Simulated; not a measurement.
# YAlB in the AlB2 type: electron–phonon coupling and resistivity

Question: is the lattice of YAlB in the AlB2 type stable, and if so, what are its coupling constant and resistivity?

Method: DFT PBE, scalar-relativistic, plane waves, PAW; PAW set soft_1.

The structure was built from a prototype and need not be the compound's stable phase.

### Step 1. Set-up

The structure is hexagonal, space group P-6m2 (No. 187). The conventional cell has a = 3.965 Å, b = 3.965 Å, c = 4.163 Å, α = 90.00°, β = 90.00°, γ = 120.00°. Y has 6 B at 3.09 Å and 6 Al at 3.09 Å nearest. Nearest to B lie 3 Al at 2.29 Å and 6 Y at 3.09 Å. Nearest to Al lie 3 B at 2.29 Å and 6 Y at 3.09 Å. Farther neighbours are not listed.

Structure file:

```
Y B Al
1.0
     3.96510    0.00000    0.00000
    -1.98255    3.43388    0.00000
     0.00000    0.00000    4.16335
Y B Al
1 1 1
Direct
  0.00000 0.00000 0.00000
  0.33333 0.66667 0.50000
  0.66667 0.33333 0.50000
```

### Step 2. Rough relaxation

The start is far from rest, so a relaxation with loose thresholds does the first part.

input.yaml

```yaml
crystal:
  lattice:
    - [3.9651, 0.0, 0.0]
    - [-1.98255, 3.43388, 0.0]
    - [0.0, 0.0, 4.16335]
  atoms:
    - { symbol: "Y", position: [0.0, 0.0, 0.0] }
    - { symbol: B, position: [0.33333333, 0.66666667, 0.5] }
    - { symbol: Al, position: [0.66666667, 0.33333333, 0.5] }
kpoints:
  mp_grid: { grid: [6, 6, 6] }
hamiltonian:
  xc: pbe
  pseudopotentials: { kind: paw, paw: { folder: soft_1 } }
scf:
  occupations: { method: gaussian, width: 0.1 }
output:
  forces: true
  stress: true
  eigenvalues: true
relax:
  adjacent_minimum: "off"
  f_tol: 0.05
  max_steps: 80
  cell: { stress_tol: 0.5 }
```

The run is started by

```bash
> dft run input.yaml --threads 4 --pin off --max-ram 12288MiB --backend cpu --events-out ev --progress --plain --runs-dir out
```

Numbers of over 12 decimals in the logs are rounded to 6 here.

Log:

```text
The last accepted step is kept in <dir> (removed where the run ends without a failure and the disk answers)
Engine: dft, x86_64-unknown-linux-gnu
Pseudopotentials: kind: paw
Pseudopotential: Y, paw, valence charge 11, recommended cutoff 420 eV (normal), soft_1/Y.paw
Pseudopotential: B, paw, valence charge 3, recommended cutoff 420 eV (normal), soft_1/B.paw
Pseudopotential: Al, paw, valence charge 3, recommended cutoff 420 eV (normal), soft_1/Al.paw
Functional definition: PBE
  parameter kappa = 0.804
  parameter beta = 0.066725
  exchange = pbe_x(kappa = kappa, mu = beta*pi^2/3)
  correlation = pbe_c(beta = beta)
Crystal: 3 atoms, lattice volume = 56.687 Å³
Basis set: ecut = 420 eV, 1105 PW (Γ), exchange–correlation on 54×54×60 points (8 copies of the dense FFT grid, shifted against one another)
Bands: 13, of which v1, the nominal top of the filled ones, is band 9 counted from 1 (8 counted from 0)
Symmetry: 12 space group operations
Space group: P-6m2 (ITA 187), of the structure as read, at distance tolerance 3.8e-5 Å
k-points: 28 of 216 (time reversal used)
Non-local potential: Y, projectors of the file, l = 0: 3, l = 1: 2, l = 2: 2, l = 3: 1
Non-local potential: B, projectors of the file, l = 0: 2, l = 1: 2, l = 2: 1
Non-local potential: Al, projectors of the file, l = 0: 2, l = 1: 2, l = 2: 1
PAW form: soft (Blöchl's): semilocal exchange-correlation on the pseudo side does not see the compensation charge
PAW one-centre angular grid: Y, 590 points (default); XC on 64 Gauss nodes
PAW one-centre angular grid: B, 110 points (default); XC on 64 Gauss nodes
PAW one-centre angular grid: Al, 110 points (default); XC on 64 Gauss nodes
Initial density: superposition of atomic densities (chi_scale 0.1, normalization cell, long waves kept (reshape's long-wave potential 0.00 eV rms))
Initial wavefunctions: pseudopotential atomic-orbital guess
Functional: x = pbe(κ = 0.804, μ = 0.219515), c = pbe(β = 0.066725)
SCF iter   1: F=—  HF=-4543.435885 eV  |F-HF|=—  |Δ(HF+E_count)|=         —  Δρ=3.60e-2  dr2=1.66e0  ethr=3.10e-3  ⟨swp⟩=5.1  Hψ=1871  notcnv=0
preconditioner: auto → none  [metal: Δε(μ)=0.071 eV  Ē_g=6.668 eV  σ=0.100 eV  W_gap=0.39  n_scr=8 (ndim 8)  ℏωp=14.8 eV  f_vac=0.000  D(μ)=0.93/eV (n_scr^D=2)  sad-step TF]
SCF iter   2: F=—  HF=-4543.110170 eV  |F-HF|=—  |Δ(HF+E_count)|=   3.26e-1  Δρ=1.70e-2  dr2=2.68e-1  ethr=3.10e-3  ⟨swp⟩=2.1  Hψ=722  notcnv=0  defer=8
SCF iter   3: F=—  HF=-4543.052930 eV  |F-HF|=—  |Δ(HF+E_count)|=   5.72e-2  Δρ=3.72e-3  dr2=1.12e-2  ethr=1.58e-3  ⟨swp⟩=2.3  Hψ=537  notcnv=0  defer=9
SCF iter   4: F=—  HF=-4543.050826 eV  |F-HF|=—  |Δ(HF+E_count)|=   2.10e-3  Δρ=6.02e-4  dr2=2.71e-4  ethr=6.61e-5  ⟨swp⟩=1.9  Hψ=501  notcnv=0  defer=9
SCF iter   5: F=—  HF=-4543.050784 eV  |F-HF|=—  |Δ(HF+E_count)|=   4.17e-5  Δρ=1.35e-4  dr2=5.23e-6  ethr=1.59e-6  ⟨swp⟩=2.4  Hψ=537  notcnv=0  defer=9
SCF iter   6: F=—  HF=-4543.050749 eV  |F-HF|=—  |Δ(HF+E_count)|=   3.52e-5  Δρ=2.05e-5  dr2=4.00e-7  ethr=3.07e-8  ⟨swp⟩=2.4  Hψ=585  notcnv=0  defer=9
SCF iter   7: F=-4543.050749 eV  HF=-4543.050749 eV  |F-HF|=1.56e-10  |Δ(HF+E_count)|=   1.51e-7  Δρ=3.77e-6  dr2=2.74e-9  ethr=5.88e-10  ⟨swp⟩=6.5  Hψ=1783  notcnv=0
SCF 1 converged in 7 iterations: F = -4543.050749 eV  dr2 = 2.74e-9
  greatest PAW one-centre occupation: 0.993 electrons in one spin orbital (limit 2), on the Y atom at site 0 (counted from 0), in its partial waves of l = 0
relax step   1: F+E_penalty+E_count = -4543.05074865 eV  Δ(F+E_penalty+E_count) = +0.000e0 eV  max|allowed force component| = 1.064e-16 eV/Å  Δτ_max = 0.0000 Å  P = -10.362 GPa  Ω = 56.687 Å³  (7 SCF iters, dr2 threshold 1.00e-7 eV, accepted)
Crystal: 3 atoms, lattice volume = 49.062 Å³
Basis set: ecut = 420 eV, 985 PW (Γ), exchange–correlation on 54×54×60 points (8 copies of the dense FFT grid, shifted against one another)
Initial density: handed on by an earlier stage of this run
Initial wavefunctions: those handed on with the density
iter 1 solved again at ethr=8.06e-4 eV; its pass at ethr=3.10e-3 eV (dr2=1.37e-1 eV) is discarded
SCF iter   1: F=—  HF=-4543.325317 eV  |F-HF|=—  |Δ(HF+E_count)|=         —  Δρ=1.16e-2  dr2=1.38e-1  ethr=8.06e-4  ⟨swp⟩=1.0  Hψ=2558  notcnv=0
preconditioner: auto → none  [metal: Δε(μ)=0.083 eV  Ē_g=6.982 eV  σ=0.100 eV  W_gap=0.44  n_scr=8 (ndim 8)  ℏωp=15.9 eV  f_vac=0.000  D(μ)=0.75/eV (n_scr^D=2)]
SCF iter   2: F=—  HF=-4543.290413 eV  |F-HF|=—  |Δ(HF+E_count)|=   3.49e-2  Δρ=2.14e-3  dr2=3.35e-3  ethr=8.06e-4  ⟨swp⟩=2.0  Hψ=576  notcnv=0
SCF iter   3: F=—  HF=-4543.288914 eV  |F-HF|=—  |Δ(HF+E_count)|=   1.50e-3  Δρ=5.20e-4  dr2=1.46e-4  ethr=1.97e-5  ⟨swp⟩=2.1  Hψ=482  notcnv=0
SCF iter   4: F=—  HF=-4543.288782 eV  |F-HF|=—  |Δ(HF+E_count)|=   1.32e-4  Δρ=6.74e-5  dr2=1.96e-6  ethr=8.60e-7  ⟨swp⟩=2.0  Hψ=487  notcnv=0
iter 5 did not close the SCF: its close was put off for the readings that it lacked (scf_convergence_deferred on its scf_iter line)
SCF iter   5: F=-4543.288781 eV  HF=-4543.288781 eV  |F-HF|=6.63e-9  |Δ(HF+E_count)|=   4.66e-7  Δρ=9.85e-6  dr2=4.34e-8  ethr=1.15e-8  ⟨swp⟩=2.0  Hψ=492  notcnv=0
SCF iter   6: F=-4543.288781 eV  HF=-4543.288781 eV  |F-HF|=5.66e-10  |Δ(HF+E_count)|=   6.31e-9  Δρ=2.24e-6  dr2=1.24e-9  ethr=2.55e-10  ⟨swp⟩=2.0  Hψ=1118  notcnv=0
SCF 2 converged in 6 iterations: F = -4543.288781 eV  dr2 = 1.24e-9
relax step   2: F+E_penalty+E_count = -4543.28878138 eV  Δ(F+E_penalty+E_count) = -2.380e-1 eV  max|allowed force component| = 6.785e-17 eV/Å  Δτ_max = 0.0000 Å  P = +2.409 GPa  Ω = 49.062 Å³  energy of the carried Pulay correction = +1.745e-3 eV  (6 SCF iters, dr2 threshold 3.00e-7 eV, accepted)
Crystal: 3 atoms, lattice volume = 50.566 Å³
iter 1 solved again at ethr=1.00e-5 eV; its pass at ethr=3.10e-3 eV (dr2=1.70e-3 eV) is discarded
SCF iter   1: F=—  HF=-4543.301126 eV  |F-HF|=—  |Δ(HF+E_count)|=         —  Δρ=1.51e-3  dr2=1.73e-3  ethr=1.00e-5  ⟨swp⟩=2.2  Hψ=2726  notcnv=0
preconditioner: auto → none  [metal: Δε(μ)=0.074 eV  Ē_g=6.748 eV  σ=0.100 eV  W_gap=0.40  n_scr=8 (ndim 8)  ℏωp=15.7 eV  f_vac=0.000  D(μ)=1.01/eV (n_scr^D=2)]
SCF iter   2: F=—  HF=-4543.300632 eV  |F-HF|=—  |Δ(HF+E_count)|=   4.94e-4  Δρ=4.81e-4  dr2=6.80e-5  ethr=1.00e-5  ⟨swp⟩=2.0  Hψ=473  notcnv=0
SCF iter   3: F=—  HF=-4543.300606 eV  |F-HF|=—  |Δ(HF+E_count)|=   2.58e-5  Δρ=1.63e-4  dr2=5.33e-6  ethr=4.00e-7  ⟨swp⟩=2.8  Hψ=625  notcnv=0
iter 4 did not close the SCF: its close was put off for the readings that it lacked (scf_convergence_deferred on its scf_iter line)
SCF iter   4: F=-4543.300607 eV  HF=-4543.300607 eV  |F-HF|=5.09e-8  |Δ(HF+E_count)|=   8.08e-7  Δρ=1.84e-5  dr2=5.63e-8  ethr=3.14e-8  ⟨swp⟩=2.2  Hψ=517  notcnv=0
iter 5 did not close the SCF: its close was put off for the readings that it lacked (scf_convergence_deferred on its scf_iter line)
SCF iter   5: F=-4543.300607 eV  HF=-4543.300607 eV  |F-HF|=3.37e-11  |Δ(HF+E_count)|=   5.32e-8  Δρ=1.92e-6  dr2=1.31e-9  ethr=3.31e-10  ⟨swp⟩=2.3  Hψ=545  notcnv=0
SCF iter   6: F=-4543.300607 eV  HF=-4543.300607 eV  |F-HF|=1.55e-11  |Δ(HF+E_count)|=  2.86e-10  Δρ=3.47e-7  dr2=7.02e-11  ethr=7.70e-12  ⟨swp⟩=1.0  Hψ=966  notcnv=0
SCF 3 converged in 6 iterations: F = -4543.300607 eV  dr2 = 7.02e-11
relax step   3: F+E_penalty+E_count = -4543.30060723 eV  Δ(F+E_penalty+E_count) = -1.183e-2 eV  max|allowed force component| = 3.485e-16 eV/Å  Δτ_max = 0.0000 Å  P = -0.406 GPa  Ω = 50.566 Å³  energy of the carried Pulay correction = +1.373e-3 eV  (6 SCF iters, dr2 threshold 3.00e-7 eV, accepted)
[...]
relax step   4: F+E_penalty+E_count = -4543.30193096 eV  Δ(F+E_penalty+E_count) = -1.324e-3 eV  max|allowed force component| = 3.547e-17 eV/Å  Δτ_max = 0.0000 Å  P = -0.085 GPa  Ω = 50.337 Å³  energy of the carried Pulay correction = +1.430e-3 eV  (6 SCF iters, dr2 threshold 3.00e-7 eV, accepted)
Initial wavefunctions: pseudopotential atomic-orbital guess (no wavefunctions were taken with the density)
iter 1 solved again at ethr=1.32e-7 eV; its pass at ethr=3.10e-3 eV (dr2=2.25e-5 eV) is discarded
SCF iter   1: F=—  HF=-4543.301060 eV  |F-HF|=—  |Δ(HF+E_count)|=         —  Δρ=8.74e-5  dr2=4.08e-7  ethr=1.32e-7  ⟨swp⟩=3.1  Hψ=3045  notcnv=0
preconditioner: auto → none  [insulator: Δε(μ)=0.105 eV  Ē_g=6.774 eV  σ=0.100 eV  W_gap=0.52  n_scr=8 (ndim 8)  ℏωp=15.7 eV  f_vac=0.000  D(μ)=0.88/eV (n_scr^D=2)  ε∞_Penn≈6.4]
SCF iter   2: F=—  HF=-4543.301050 eV  |F-HF|=—  |Δ(HF+E_count)|=   9.98e-6  Δρ=4.44e-5  dr2=1.03e-7  ethr=2.40e-9  ⟨swp⟩=2.1  Hψ=496  notcnv=0
SCF iter   3: F=—  HF=-4543.301050 eV  |F-HF|=—  |Δ(HF+E_count)|=   8.57e-7  Δρ=3.56e-6  dr2=4.22e-9  ethr=6.05e-10  ⟨swp⟩=2.0  Hψ=490  notcnv=0
iter 4 did not close the SCF: its close was put off for the readings that it lacked (scf_convergence_deferred on its scf_iter line)
SCF iter   4: F=-4543.301050 eV  HF=-4543.301050 eV  |F-HF|=4.00e-11  |Δ(HF+E_count)|=   3.37e-9  Δρ=4.44e-7  dr2=3.65e-11  ethr=2.48e-11  ⟨swp⟩=2.0  Hψ=487  notcnv=0
iter 5 did not close the SCF: its close was put off for the readings that it lacked (scf_convergence_deferred on its scf_iter line)
SCF iter   5: F=-4543.301050 eV  HF=-4543.301050 eV  |F-HF|=0.00e0  |Δ(HF+E_count)|=  4.46e-11  Δρ=9.63e-8  dr2=1.63e-12  ethr=1.00e-12  ⟨swp⟩=1.0  Hψ=371  notcnv=0
SCF iter   6: F=-4543.301050 eV  HF=-4543.301050 eV  |F-HF|=9.09e-13  |Δ(HF+E_count)|=  9.09e-13  Δρ=1.67e-8  dr2=5.48e-14  ethr=1.00e-12  ⟨swp⟩=1.0  Hψ=840  notcnv=0
SCF 5 converged in 6 iterations: F = -4543.301050 eV  dr2 = 5.48e-14
relax step   5: F+E_penalty+E_count = -4543.30105039 eV  Δ(F+E_penalty+E_count) = +8.806e-4 eV  max|allowed force component| = 2.930e-17 eV/Å  Δτ_max = 0.0000 Å  P = -0.109 GPa  Ω = 50.337 Å³  stress off target by 1.29e-1 GPa  SCF on the basis re-selected at this cell (its energy is not comparable with the rows above)  (6 SCF iters)
basis re-selected at this cell: Δ(F+E_penalty+E_count) = +8.806e-4 eV, ΔP = -0.024 GPa vs the last step (what re-selecting the basis moved, of the pressure what is left beyond the Pulay correction that the steps carried, after the strain that the cell walked since its last selection, with what the two solves' SCF thresholds leave and, on support functions, any second-order correction that the steps lacked; it is no m [...]
SCF converged after 6 iterations
Free energy (F): -4543.301050 eV
Harris-Foulkes:  -4543.301050 eV  (|F-HF|=9.09e-13)
Internal energy: -4543.296631 eV  (E = F + TS)
E sigma→0 (E₀):  -4543.298841 eV
Entropy (-TS):   -0.004419 eV (-1.473 meV/atom)
Fermi energy:    9.523889 eV
--- Per-component energies (eV) ---
  E_band       = -82.291902
  E_kinetic    = 386.007747
  E_local      = -586.761490  (includes V_loc(G=0)·N_el)
  E_nonlocal   = 45.124763
  E_hartree    = 195.629297
  E_xc         = -249.561232
  E_vxc        = -273.842819  (∫ρ·V_xc dr)
  E_paw        = -3363.353734  (= ΣΔE_a)
  E_vpaw       = -44.078721  (= ΣTr[D̂ρ^β])
  E_aug_tail   = 0.000026  (compensation charges beyond the density's cutoff)
  E_ewald      = -970.382007
  E_smearing   = -0.004419  (= −TS)
  E_closure    = 0.000000  (closes the sum)
  Σ components = -4543.301050   (vs F -4543.301050, Δ=0.00e0)
--- Forces (eV/Å), atoms counted from 1 ---
  atom   1  Y     -0.00000000     0.00000000    -0.00000000
  atom   2  B      0.00000000     0.00000000    -0.00000000
  atom   3  Al     0.00000000    -0.00000000     0.00000000
  max |Σ_I F_I| component: 4.63e-17 eV/Å
--- Stress (GPa, compression-positive) ---
       -0.129019       0.000000       0.000000
        0.000000      -0.129019       0.000000
       -0.000000       0.000000      -0.070079
  P = ⅓ Tr σ = -0.1094 GPa (-1.094 kbar)
--- Band table (eV; the first three rows and the last of 28) ---
  k-point 0: bands = [... 5 lower, 8.8996, 8.9204, 8.9204, 9.0475, 12.7126, 13.2693, 13.2693, 13.4705]
  k-point 1: bands = [... 5 lower, 7.3166, 9.0745, 9.0745, 10.5241, 12.1942, 12.1942, 12.9800, 13.6691]
  k-point 2: bands = [... 5 lower, 5.8215, 9.4461, 9.4461, 11.4773, 11.4773, 11.9815, 12.6113, 12.6113]
  k-point 27: bands = [... 5 lower, 4.4025, 6.9957, 8.3778, 8.6982, 13.4635, 14.1696, 14.4237, 15.2553]
--- Relaxed structure (4 steps of the walk, 4 accepted, 1 SCFs on fresh bases) ---
  F+E_penalty+E_count = -4543.30105039 eV   max|allowed force component| = 2.930e-17 eV/Å   (the final SCF, on the basis selected at the relaxed cell)
  cell:  # Å, volume = 50.3370 Å³
    - [3.776361, 0.0, 5.035857379634782e-18]
    - [-1.888181, 3.270425, -2.5179286898173907e-18]
    - [5.2876418415747036e-18, 0, 4.075766]
  atoms:
    - { symbol: Y, position: [0, 0, 0] }
    - { symbol: B, position: [0.333333, 0.666667, 0.5] }
    - { symbol: Al, position: [0.666667, 0.333333, 0.5] }
```

The job ended after 4 s (4 threads of Intel Xeon at 2.80GHz (Skylake/Cascade Lake), shared host; peak memory 0.43 GiB; 14 s of CPU time).

Relaxation path:

| step | energy less that of the first step (eV) | largest force component (eV/Å) | pressure (GPa) | volume (Å³) |
| --- | --- | --- | --- | --- |
| 1 | 0.0000 | 0.0000 | -10.36 | 56.69 |
| 2 | -0.2380 | 0.0000 | 2.41 | 49.06 |
| 3 | -0.2499 | 0.0000 | -0.41 | 50.57 |
| 4 | -0.2512 | 0.0000 | -0.09 | 50.34 |
| 5* | -0.2503 | 0.0000 | -0.11 | 50.34 |

Relaxation steps marked * repeat the geometry before them on a plane-wave basis chosen anew for their cell, so energy and pressure can jump there.

The run keeps the 12 symmetry operations that it works with, so distortions that break them were not tested.

| conventional cell, symmetrised | before | after | change |
| --- | --- | --- | --- |
| a (Å) | 3.965 | 3.776 | -4.8 % |
| b (Å) | 3.965 | 3.776 | -4.8 % |
| c (Å) | 4.163 | 4.076 | -2.1 % |
| volume (Å³/atom) | 18.90 | 16.78 | -11.2 % |

The relaxed structure:

```
Y B Al
1.0
     3.77636    0.00000    0.00000
    -1.88818    3.27042    0.00000
     0.00000    0.00000    4.07577
Y B Al
1 1 1
Direct
  0.00000 0.00000 0.00000
  0.33333 0.66667 0.50000
  0.66667 0.33333 0.50000
```

This step gave:

- pressure: -0.1094 GPa
- volume per atom: 16.78 Å³/atom
- metallic on mesh: yes
- gap on the k-mesh: 0 eV

The largest force is now zero by symmetry and the largest stress component 0.13 GPa.

### Step 3. Relaxing cell and atoms

Lattice constant and positions set the bands and the force constants, so the cell is relaxed first.

input.yaml, the sections that differ from step 2:

```yaml
crystal:
  lattice:
    - [3.7763610256, 0.0, 0.0]
    - [-1.8881805128, 3.2704245821, 0.0]
    - [0.0, 0.0, 4.0757661655]
  atoms:
    - { symbol: "Y", position: [0.0, 0.0, 0.0] }
    - { symbol: B, position: [0.3333333333, 0.6666666667, 0.5] }
    - { symbol: Al, position: [0.6666666667, 0.3333333333, 0.5] }
kpoints:
  mp_grid: { grid: [9, 9, 8] }
relax:
  adjacent_minimum: "off"
  f_tol: 0.005
  max_steps: 80
  cell: { stress_tol: 0.05 }
# hamiltonian, scf, output: as in step 2
```

Log:

```text
[the first part of the log is left out]
  E_vxc        = -273.866847  (∫ρ·V_xc dr)
  E_paw        = -3363.358054  (= ΣΔE_a)
  E_vpaw       = -44.082746  (= ΣTr[D̂ρ^β])
  E_aug_tail   = 0.000026  (compensation charges beyond the density's cutoff)
  E_ewald      = -970.564575
  E_smearing   = -0.005684  (= −TS)
  E_closure    = 0.000000  (closes the sum)
  Σ components = -4543.300924   (vs F -4543.300924, Δ=0.00e0)
[...]
--- Stress (GPa, compression-positive) ---
        0.001923       0.000000       0.000000
        0.000000       0.001923      -0.000000
        0.000000      -0.000000      -0.000992
  P = ⅓ Tr σ = 0.0010 GPa (0.010 kbar)
--- Band table (eV; the first three rows and the last of 60) ---
[...]
--- Relaxed structure (3 steps of the walk, 2 accepted, 1 SCFs on fresh bases) ---
[...]
cell:  # Å, volume = 50.3086 Å³
    - [3.775903, 0, 0.0]
    - [-1.887951, 3.270028, 0]
    - [0.0, 0, 4.074457]
  atoms:
    - { symbol: Y, position: [0, 0, 0] }
    - { symbol: B, position: [0.333333, 0.666667, 0.500000] }
    - { symbol: Al, position: [0.666667, 0.333333, 0.500000] }
```

The job ended after 6.1 s (4 threads; peak memory 0.47 GiB; 22 s of CPU time).

Little changed from the start: no atom moved by 0.005 Å and no cell edge by 0.1 %.

Numbers from this step:

| Item | Value |
| --- | --- |
| pressure | 9.51e-4 GPa |
| volume per atom | 16.77 Å³/atom |

The largest force is now zero by symmetry and the largest stress component 0.0019 GPa.

### Step 4. Relaxing tightly for phonons

No force is left; the cell is relaxed once more with another smearing and tight thresholds.

input.yaml, the sections that differ from step 3:

```yaml
crystal:
  lattice:
    - [3.7759028719, 0.0, 0.0]
    - [-1.887951436, 3.2700278093, 0.0]
    - [0.0, 0.0, 4.0744573275]
  atoms:
    - { symbol: "Y", position: [0.0, 0.0, 0.0] }
    - { symbol: B, position: [0.3333333333, 0.6666666667, 0.5] }
    - { symbol: Al, position: [0.6666666667, 0.3333333333, 0.5] }
scf:
  occupations: { method: methfessel_paxton, width: 0.2 }
relax:
  adjacent_minimum: "off"
  f_tol: 0.001
  max_steps: 60
  cell: { stress_tol: 0.01 }
# kpoints, hamiltonian, output: as in step 3
```

Log:

```text
[the first part of the log is left out]
  E_vxc        = -273.869289  (∫ρ·V_xc dr)
  E_paw        = -3363.357792  (= ΣΔE_a)
  E_vpaw       = -44.082433  (= ΣTr[D̂ρ^β])
  E_aug_tail   = 0.000026  (compensation charges beyond the density's cutoff)
  E_ewald      = -970.605639
  E_smearing   = 0.000554  (= −TS)
  E_closure    = 0.000000  (closes the sum)
  Σ components = -4543.298451   (vs F -4543.298451, Δ=0.00e0)
[...]
--- Stress (GPa, compression-positive) ---
        0.000822      -0.000000      -0.000000
       -0.000000       0.000822       0.000000
       -0.000000       0.000000      -0.000041
  P = ⅓ Tr σ = 0.0005 GPa (0.005 kbar)
--- Band table (eV; the first three rows and the last of 60) ---
[...]
--- Relaxed structure (3 steps of the walk, 2 accepted, 1 SCFs on fresh bases) ---
[...]
cell:  # Å, volume = 50.3022 Å³
    - [3.775940, 2.886787417393633e-11, 0.0]
    - [-1.887970, 3.270060, 0.0]
    - [0.0, 0.0, 4.073862]
  atoms:
    - { symbol: Y, position: [0, 0, 0.0] }
    - { symbol: B, position: [0.333333, 0.666667, 0.500000] }
    - { symbol: Al, position: [0.666667, 0.333333, 0.500000] }
```

Run time: 5.7 s. Hardware: 4 threads; peak memory 0.47 GiB.

Little changed from the start: no atom moved by 0.005 Å and no cell edge by 0.1 %.

Numbers from this step:

- pressure: 5.34e-4 GPa

The largest force is now zero by symmetry and the largest stress component 8.2e-4 GPa, small enough for phonons.

(Continued in part 2 of 3.)

[Logs are printed without paths, hosts, clocks, repeated set-up lines and the standing remarks that a program may print on its own settings, such as how far it seeks lower states.]

[Hosts, paths, dates, database ids (printed as entryN), source tags and the programs' standing remarks are cut or masked in the printed files.]
